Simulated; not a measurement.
# Simulated STM of W(100)-(2x1)-Tl, hollow site, part 2 of 2

What would an STM show on W(100)-(2x1)-Tl, hollow site at several biases?

Plane-wave DFT, LDA, built-in PAW (the session's first sound run).

So far, work function, upper face (eV): step 2 (relaxation, LDA) 4.62; step 3 (band densities for the images, LDA) 4.64; step 4 (another functional: hamiltonian.xc = "rpbe") 4.17.

## (5) Another functional: hamiltonian.xc = "pbe"

This step: plane-wave DFT, PBE, built-in PAW; Tersoff-Hamann images, but for the change named below.

The geometry is kept and the functional is PBE; other changes against the main runs: but for the change named below files.

File input.yaml:

```yaml
crystal:
  lattice:
    - [6.32, 0.0, 0.0]
    - [0.0, 3.16, 0.0]
    - [0.0, 0.0, 25.512965116]
  atoms:
    - { symbol: W, position: [0.0, 0.0, 0.3331639408] }
    - { symbol: W, position: [0.5, 0.0, 0.3331639408] }
    - { symbol: W, position: [0.25, 0.5, 0.3950932381] }
    - { symbol: W, position: [0.75, 0.5, 0.3950932381] }
    - { symbol: W, position: [0.0018614661, 0.0, 0.4552040549] }
    - { symbol: W, position: [0.4981385339, 0.0, 0.4552040549] }
    - { symbol: W, position: [0.25, 0.5, 0.518416178] }
    - { symbol: W, position: [0.75, 0.5, 0.5150336372] }
    - { symbol: W, position: [-0.0248046736, 0.0, 0.5743474297] }
    - { symbol: W, position: [0.5248046736, 0.0, 0.5743474297] }
    - { symbol: Tl, position: [0.25, 0.5, 0.6419658284] }
kpoints:
  mp_grid: { grid: [10, 20, 1] }
hamiltonian:
  xc: pbe
scf:
  occupations: { method: fermi_dirac, width: 0.05 }
  convergence: { dr2_threshold: 1.0e-09 }
  n_extra_bands: 23
efield:
  axis: 3
  dipole_correction: true
  ramp_position: 0.97
  ramp_width: 0.06
output:
  band_densities: [{ e_range: [-0.5, 0] }, { e_range: [0, 0.5] }]
  write_potential: true
  write_density: true
  volumetric_format: npy
```

Launch:

```sh
dft run input.yaml --threads 4 --pin off --max-ram 6144MiB --backend cpu --events-out ev --progress --plain --runs-dir out
```

Wall time 2.8 min (4 threads of Arm Neoverse V1, shared host); peak memory 3.6 GiB; 11 min of CPU time.

This step gave:

- energy at zero smearing: -115282.9544 eV
- work function, upper face: 4.316 eV
- work function, lower face: 4.255 eV
- dipole along the normal: -0.006693 e·Å
- decay constant at -0.5 V: 1.173 Å⁻¹
- decay constant at +0.5 V: 1.119 Å⁻¹
- step between the vacuum levels: 0.06064 eV

Tip height over the top atom over a1 and a2. Constant current at the density 2.659e-04 e/Å^3, sample bias -0.5 V.

Values in Å, 12 rows by 16 columns, each cell a mean:
```
2.31 2.46 2.58 2.65 2.66 2.62 2.54 2.39 2.22 1.99 1.81 1.69 1.68 1.78 1.97 2.16
2.37 2.52 2.65 2.71 2.72 2.68 2.60 2.44 2.27 2.03 1.83 1.69 1.68 1.79 2.00 2.21
2.44 2.59 2.72 2.78 2.80 2.76 2.67 2.51 2.33 2.07 1.84 1.68 1.66 1.80 2.04 2.27
2.50 2.66 2.78 2.85 2.86 2.82 2.74 2.57 2.39 2.11 1.86 1.67 1.65 1.81 2.09 2.32
2.54 2.70 2.83 2.89 2.90 2.86 2.78 2.62 2.43 2.14 1.88 1.65 1.63 1.82 2.12 2.36
2.56 2.72 2.84 2.91 2.92 2.88 2.80 2.64 2.45 2.16 1.88 1.65 1.63 1.82 2.13 2.38
2.55 2.71 2.84 2.90 2.92 2.88 2.79 2.63 2.44 2.15 1.88 1.65 1.63 1.82 2.13 2.37
2.52 2.68 2.81 2.87 2.88 2.85 2.76 2.60 2.41 2.13 1.87 1.66 1.64 1.81 2.10 2.35
2.47 2.63 2.75 2.82 2.83 2.79 2.71 2.55 2.36 2.09 1.85 1.67 1.65 1.80 2.07 2.30
2.40 2.56 2.68 2.75 2.76 2.72 2.64 2.48 2.30 2.05 1.83 1.68 1.67 1.79 2.02 2.24
2.34 2.49 2.61 2.67 2.69 2.65 2.56 2.41 2.24 2.01 1.82 1.69 1.68 1.78 1.99 2.18
2.30 2.45 2.57 2.63 2.64 2.60 2.52 2.37 2.21 1.99 1.81 1.70 1.69 1.78 1.97 2.15
```
Columns: a1 from 0 to 0.978; rows upwards: a2 from 0 to 0.958.

The work function comes to 4.32 eV, -0.32 eV from the first level.

## (6) Varying the input

This step: plane-wave DFT, LDA, built-in PAW; Tersoff-Hamann images.

A run with a changed input: it repeats the earlier run that gave the images with kpoints.mp_grid.grid from [10, 20, 1] to [3, 5, 1]; its output block differs too.

Changes to input.yaml since step 5:

```diff
@@ -18,5 +18,5 @@
 kpoints:
-  mp_grid: { grid: [10, 20, 1] }
+  mp_grid: { grid: [3, 5, 1] }
 hamiltonian:
-  xc: pbe
+  xc: lda
 scf:
```

Elapsed: 15 s, on 4 threads; peak memory 1.3 GiB.

```
                      quantity  this run  earlier run  difference
work function, upper face (eV)     4.653        4.637       0.016
work function, lower face (eV)     4.513        4.544      -0.032
 dipole along the normal (e·Å)  -0.01553     -0.01028     -0.0052
decay constant at -0.5 V (Å⁻¹)     1.235        1.224       0.011
decay constant at +0.5 V (Å⁻¹)     1.187        1.167       0.020
```

What moves beyond 0.01 in its unit (for the dipole 0.5 % and 5e-5 e·Å): dipole along the normal (-0.00525 e·Å), work function, lower face (-0.0317 eV), decay constant at +0.5 V (+0.0204 Å⁻¹), work function, upper face (+0.0159 eV) and decay constant at -0.5 V (+0.0108 Å⁻¹).

The change shows in the results, which are not taken further.

## (7) The same run with other settings

Another changed input: it repeats the earlier run that gave the images with basis.ecutwfc to 44.1 Ry and scf.mixing.preconditioner to ldos; its output block differs too.

Changes to input.yaml since step 6:

```diff
@@ -18,3 +18,3 @@
 kpoints:
-  mp_grid: { grid: [3, 5, 1] }
+  mp_grid: { grid: [10, 20, 1] }
 hamiltonian:
@@ -25,2 +25,3 @@
   n_extra_bands: 23
+  mixing: { preconditioner: ldos }
 efield:
@@ -35 +36,3 @@
   volumetric_format: npy
+basis:
+  ecutwfc: "44.1 Ry"
```

It took 4.5 min on 4 threads; peak memory 5.8 GiB.

This step gave:

```yaml
energy_at_zero_smearing: -112434.7768 eV
work_function_upper_face: 4.637 eV
work_function_lower_face: 4.544 eV
dipole_along_the_normal: -0.01029 e·Å
decay_constant_at_minus_0p5_v: 1.224 Å⁻¹
decay_constant_at_plus_0p5_v: 1.166 Å⁻¹
step_between_the_vacuum_levels: 0.09321 eV
```

Tip height over the top atom over a1 and a2. Constant current at the density 2.594e-04 e/Å^3, sample bias -0.5 V.

Values in Å, 12 rows by 16 columns, each cell a mean:
```
2.33 2.47 2.58 2.65 2.66 2.63 2.55 2.41 2.25 2.05 1.85 1.73 1.70 1.77 1.93 2.12
2.37 2.53 2.64 2.71 2.72 2.69 2.60 2.46 2.29 2.08 1.87 1.73 1.69 1.78 1.95 2.16
2.44 2.59 2.71 2.78 2.79 2.75 2.67 2.53 2.35 2.12 1.88 1.72 1.67 1.78 1.98 2.21
2.49 2.65 2.77 2.84 2.85 2.82 2.73 2.59 2.40 2.17 1.90 1.71 1.65 1.78 2.01 2.26
2.53 2.70 2.81 2.88 2.89 2.86 2.77 2.63 2.44 2.20 1.92 1.70 1.63 1.78 2.03 2.29
2.55 2.71 2.83 2.90 2.91 2.88 2.79 2.65 2.46 2.21 1.92 1.70 1.63 1.79 2.04 2.31
2.55 2.71 2.82 2.89 2.90 2.87 2.78 2.64 2.45 2.21 1.92 1.70 1.63 1.79 2.04 2.30
2.52 2.68 2.79 2.86 2.88 2.84 2.76 2.61 2.43 2.19 1.91 1.71 1.64 1.78 2.02 2.28
2.47 2.63 2.74 2.81 2.82 2.79 2.70 2.56 2.38 2.15 1.89 1.72 1.66 1.78 2.00 2.24
2.41 2.56 2.68 2.74 2.76 2.72 2.64 2.50 2.32 2.10 1.88 1.72 1.68 1.78 1.97 2.18
2.35 2.50 2.61 2.68 2.69 2.66 2.57 2.44 2.27 2.06 1.86 1.73 1.69 1.78 1.94 2.14
2.32 2.46 2.57 2.64 2.65 2.62 2.53 2.40 2.24 2.04 1.85 1.73 1.70 1.77 1.92 2.11
```
Columns: a1 from 0 to 0.963; rows upwards: a2 from 0 to 0.963.

| quantity | this run | earlier run | difference |
| --- | --- | --- | --- |
| work function, upper face (eV) | 4.637 | 4.637 | 5.1e-6 |
| work function, lower face (eV) | 4.544 | 4.544 | -1.6e-5 |
| dipole along the normal (e·Å) | -0.01029 | -0.01028 | -2.6e-6 |
| decay constant at -0.5 V (Å⁻¹) | 1.224 | 1.224 | -3.0e-4 |
| corrugation at -0.5 V, setpoint from 2.5 Å (Å) | 1.301 | 1.304 | -0.0030 |
| decay constant at +0.5 V (Å⁻¹) | 1.166 | 1.167 | -3.2e-4 |

Nothing in the table moves by 0.01 in its unit (for the dipole 0.5 % and 5e-5 e·Å).

## (8) Summary of results

| Item | Value |
| --- | --- |
| work function | 4.64 eV |
| filled states, sample bias -0.1 V, setpoint the mean density at 2.5 Å | corrugation 1.3 Å, highest over Tl |
| filled states, sample bias -0.1 V, setpoint the mean density at 4 Å | corrugation 0.87 Å, highest over Tl |
| filled states, sample bias -0.5 V, setpoint the mean density at 2.5 Å | corrugation 1.3 Å, highest over Tl |
| filled states, sample bias -0.5 V, setpoint the mean density at 4 Å | corrugation 0.88 Å, highest over Tl |
| filled states, sample bias -1 V, setpoint the mean density at 2.5 Å | corrugation 1.1 Å, highest over Tl |
| filled states, sample bias -1 V, setpoint the mean density at 4 Å | corrugation 0.69 Å, highest over Tl |
| empty states, sample bias +0.1 V, setpoint the mean density at 2.5 Å | corrugation 1.2 Å, highest over Tl |
| empty states, sample bias +0.1 V, setpoint the mean density at 4 Å | corrugation 0.80 Å, highest over Tl |
| empty states, sample bias +0.5 V, setpoint the mean density at 4 Å | corrugation 0.95 Å, highest over Tl |
| empty states, sample bias +1 V, setpoint the mean density at 4 Å | corrugation 1.0 Å, highest over Tl |

In words: The bright spots lie over Tl in the filled states and over Tl in the empty states, with corrugations from 0.69 to 1.3 Å. Between 3 and 5 Å the density falls as exp(−2κz) with κ from 1.12 to 1.25 Å⁻¹, so the current drops by a factor of 9.3 to 12 per ångström. Windows of 0.1 eV or less hold few states of the mesh, so their images are sensitive to sampling. The Tersoff-Hamann model takes an s-wave tip and leaves out forces between tip and sample. Images nearer than 3 Å are at the edge of what it can describe. The in-plane cell was held at the value typed in, not relaxed. Spin-orbit coupling is left out, which matters for the bands of elements this heavy.

[Logs are printed without paths, hosts, clocks, repeated set-up lines and the standing remarks that a program may print on its own settings, such as how far it seeks lower states.]

[Hosts, paths, dates, database ids (printed as entryN), source tags and the programs' standing remarks are cut or masked in the printed files.]
